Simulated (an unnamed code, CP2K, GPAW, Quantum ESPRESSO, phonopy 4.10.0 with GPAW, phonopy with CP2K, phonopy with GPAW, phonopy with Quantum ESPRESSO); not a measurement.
# TlSbS3 (Pm-3m): modes at Γ in several programs, part 2 of 2

Is this structure of TlSbS3 (Pm-3m) stable at the zone centre, and do the programs agree?

Quantum ESPRESSO 7.5; DFT PBE, plane waves, GBRV ultrasoft pseudopotentials (first level; the others are named where they enter).

So far, highest optical zone-centre mode (no LO-TO term) (cm⁻¹): step 5 (force constants by phonopy, Quantum ESPRESSO PBE (own cell)) 173; step 8 (force constants by phonopy, GPAW PBE (own cell)) 173; step 11 (force constants by phonopy, CP2K PBE DZVP-MOLOPT-SR-GTH) 184.

The structure was built from a prototype and need not be the compound's stable phase.

### Step 13. Displaced cells, GPAW PBE dzp

Atomic orbitals (dzp) on a grid make a smaller and less complete basis than plane waves.

This step: DFT PBE, scalar-relativistic, numerical atomic orbitals (dzp), GPAW PAW setups (GPAW 26.7.0).

File forces.py:

```python
import os
import numpy as np
from ase.io import read, write
from gpaw import GPAW, FermiDirac
from glob import glob
from ase.parallel import parprint, world

def calculator(label):
    return GPAW(mode='lcao', basis='dzp', h=0.14, xc='PBE', kpts={'size': (8, 8, 8), 'gamma': True},
                occupations=FermiDirac(0.1), convergence={'density': 1e-7}, maxiter=200, txt=label + '.txt')

forces = []
for name in sorted(glob('POSCAR-*')):
    atoms = read(name, format='vasp')
    atoms.calc = calculator(name.replace('POSCAR', 'disp'))
    forces.append(atoms.get_forces())
    parprint(name, 'energy', round(atoms.get_potential_energy(), 6), 'eV  largest force', round(float(abs(forces[-1]).max()), 5), 'eV/A', flush=True)
if world.rank == 0:
    np.save('forces.npy', np.array(forces))
```

File POSCAR:

```
Tl Sb S 
 1.0000000000000000
     5.1073482999999973    0.0000000000000000    0.0000000000000000
     0.0000000000000000    5.1073482999999973    0.0000000000000000
     0.0000000000000000    0.0000000000000000    5.1073482999999973
 Tl  Sb  S  
   1   1   3
Direct
  0.0000000000000000  0.0000000000000000  0.0000000000000000
  0.5000000000000000  0.5000000000000000  0.5000000000000000
  0.5000000000000000  0.5000000000000000  0.0000000000000000
  0.5000000000000000  0.0000000000000000  0.5000000000000000
  0.0000000000000000  0.5000000000000000  0.5000000000000000
```

File displace.py:

```python
import phonopy
from phonopy.interface.calculator import read_crystal_structure, write_supercells_with_displacements

cell, info = read_crystal_structure('POSCAR', interface_mode='vasp')
ph = phonopy.Phonopy(cell, supercell_matrix=[1, 1, 1], primitive_matrix='P')
ph.generate_displacements(distance=0.01)
write_supercells_with_displacements('vasp', ph.supercell, ph.supercells_with_displacements)
ph.save('phonopy_disp.yaml')
print(len(ph.supercells_with_displacements), 'displaced supercells of', len(ph.supercell), 'atoms')
```

Command:

```bash
python displace.py
mpirun -n 4 gpaw python forces.py
```

Numbers from this step:

| Quantity | Value |
| --- | --- |
| net force left over, by displaced cell | 0.00501, 0.00924, 0.00719 eV/Å |

The largest force components lie between 0.0042 and 0.031 eV/Å; forces this small want a tight SCF. The forces don't sum to zero: up to 0.0092 eV/Å is left over, a ripple of the grid that the frequencies inherit.

### Step 14. Force constants by phonopy, GPAW PBE dzp

File phonons.py:

```python
import numpy as np
import phonopy

ph = phonopy.load('phonopy_disp.yaml', produce_fc=False, is_nac=False)
f = np.load('forces.npy')
ph.forces = f - f.mean(axis=1, keepdims=True)
ph.produce_force_constants()
ph.symmetrize_force_constants()
ph.run_qpoints([[0, 0, 0]])
print('THz', np.round(ph.qpoints.frequencies[0], 3))
ph.set_irreps([0, 0, 0], degeneracy_tolerance=0.05)
ph.show_irreps()
```

Command:

```bash
python phonons.py
```

Numbers from this step:

| Quantity | Value |
| --- | --- |
| highest optical zone-centre mode (no LO-TO term) | 200.2 cm⁻¹ |
| lowest optical zone-centre mode | -111 cm⁻¹ |

No LO-TO term; unit eigenvectors of the mass-weighted matrix. Modes at Γ, with each element's share of the kinetic energy (negative means imaginary):

```csv
mode,frequency (cm⁻¹),symmetry,Tl %,Sb %,S %
1,-111.0,T1u,0,31,69
2,-111.0,T1u,0,31,69
3,-111.0,T1u,0,31,69
4,-44.0,T2u,0,0,100
5,-44.0,T2u,0,0,100
6,-44.0,T2u,0,0,100
7,0.0,T1u,48,29,23
8,0.0,T1u,48,29,23
9,0.0,T1u,48,29,23
10,28.6,T1u,51,30,18
11,28.6,T1u,52,30,18
12,28.6,T1u,52,30,18
13,200.2,T1u,0,10,90
14,200.2,T1u,0,10,90
15,200.2,T1u,0,10,90
```

The highest optical mode goes from 173 cm⁻¹ in the first level to 200 cm⁻¹ in the same cell.

### Step 15. Side by side: Quantum ESPRESSO PBE GBRV ultrasoft 40 (own cell) and GPAW PBE dzp

Numbers from this step:

- root-mean-square difference: 33.58 cm⁻¹
- largest difference: 49.37 cm⁻¹

Optical modes, paired by symmetry label. Frequencies side by side, by row:

```csv
q (reciprocal lattice),mode,Quantum ESPRESSO PBE GBRV ultrasoft 40 (own cell) (cm⁻¹),GPAW PBE dzp (cm⁻¹)
0 0 0,1,-103.1,-111
0 0 0,2,-103.1,-111
0 0 0,3,-103.1,-111
0 0 0,4,-79.92,-44
0 0 0,5,-79.92,-44
0 0 0,6,-79.92,-44
0 0 0,7,-20.76,28.61
0 0 0,8,-20.76,28.61
0 0 0,9,-20.76,28.61
0 0 0,13,173.4,200.2
0 0 0,14,173.4,200.2
0 0 0,15,173.4,200.2
```

The largest difference on the solved modes is 49.4 cm⁻¹, 28 % of the first level's highest frequency, on a mode that goes from 21i to 29 cm⁻¹.

### Step 16. The ladder

Results are set side by side.

Optical modes at the zone centre, no LO-TO term. Levels:

```csv
level,volume (Å³/atom),highest (cm⁻¹),median (cm⁻¹),lowest optical (cm⁻¹),imaginary modes
Quantum ESPRESSO PBE GBRV ultrasoft 40 (own cell),26.64,173.4,-50.3,-103.1,9
GPAW PBE 500 (own cell),26.47,172.6,-49,-103.7,9
CP2K PBE DZVP-MOLOPT-SR-GTH 800,26.64,184.4,-45,-114.9,6
GPAW PBE dzp,26.64,200.2,-7.7,-111,6
```

The highest mode spans 172.6 to 200.2 cm⁻¹ over the rows.

### Step 17. What came out

```
space group after relaxation                                                       : Pm-3m
highest and lowest optical mode, Quantum ESPRESSO PBE GBRV ultrasoft 40 (own cell) : 173 and -103 cm⁻¹
highest and lowest optical mode, GPAW PBE 500 (own cell)                           : 173 and -104 cm⁻¹
highest and lowest optical mode, CP2K PBE DZVP-MOLOPT-SR-GTH 800                   : 184 and -115 cm⁻¹
highest and lowest optical mode, GPAW PBE dzp                                      : 200 and -111 cm⁻¹
highest optical zone-centre mode (no LO-TO term) (first level)                     : 173.4 cm⁻¹
```

In words: With Quantum ESPRESSO PBE the optical modes of TlSbS3 at the zone centre run from 103i to 173 cm⁻¹, so the structure is a saddle point at this level. In the first level's cell, CP2K PBE DZVP-MOLOPT-SR-GTH 800 misses Quantum ESPRESSO PBE GBRV ultrasoft 40 by 11 %, and GPAW PBE dzp, the farthest, misses it by 19 % of its highest frequency (root mean square). Each in its own relaxed cell, GPAW PBE 500 misses Quantum ESPRESSO PBE GBRV ultrasoft 40 by 2.2 % of its highest frequency (root mean square). Of the further levels GPAW PBE 500 (own cell) and CP2K PBE DZVP-MOLOPT-SR-GTH 800 stand closest, 9.1 % apart by the same measure. Imaginary modes count as negative numbers here; near zero a small change of the force constants moves a frequency far, so these shares overstate differences in soft modes and another measure could rank the levels otherwise. The forces of GPAW PBE dzp don't sum to zero, a ripple of the grid, which takes part in the differences above. Every level has imaginary modes at the zone centre, so this structure is a saddle point. These are harmonic frequencies at zero temperature: anharmonic shifts and linewidths and thermal expansion are left out. Spin-orbit coupling is left out, which can matter for the heavy elements here. The functional closes or nearly closes the gap here, so the crystal was run with smearing as for a metal, whatever it is in nature. The structure is a hypothetical one, built on a prototype. The electrons are smeared by 0.0999611 and 0.1 eV in the forces, which acts like an electron temperature; in a metal or semimetal, modes can move by several per cent with it and with the k mesh.

[Host names and launcher messages were left out of these logs when they were recorded.]

[Logs are printed without paths, hosts, clocks, repeated set-up lines and the standing remarks that a program may print on its own settings, such as how far it seeks lower states.]

[Hosts, paths, dates, database ids (printed as entryN), source tags and the programs' standing remarks are cut or masked in the printed files.]
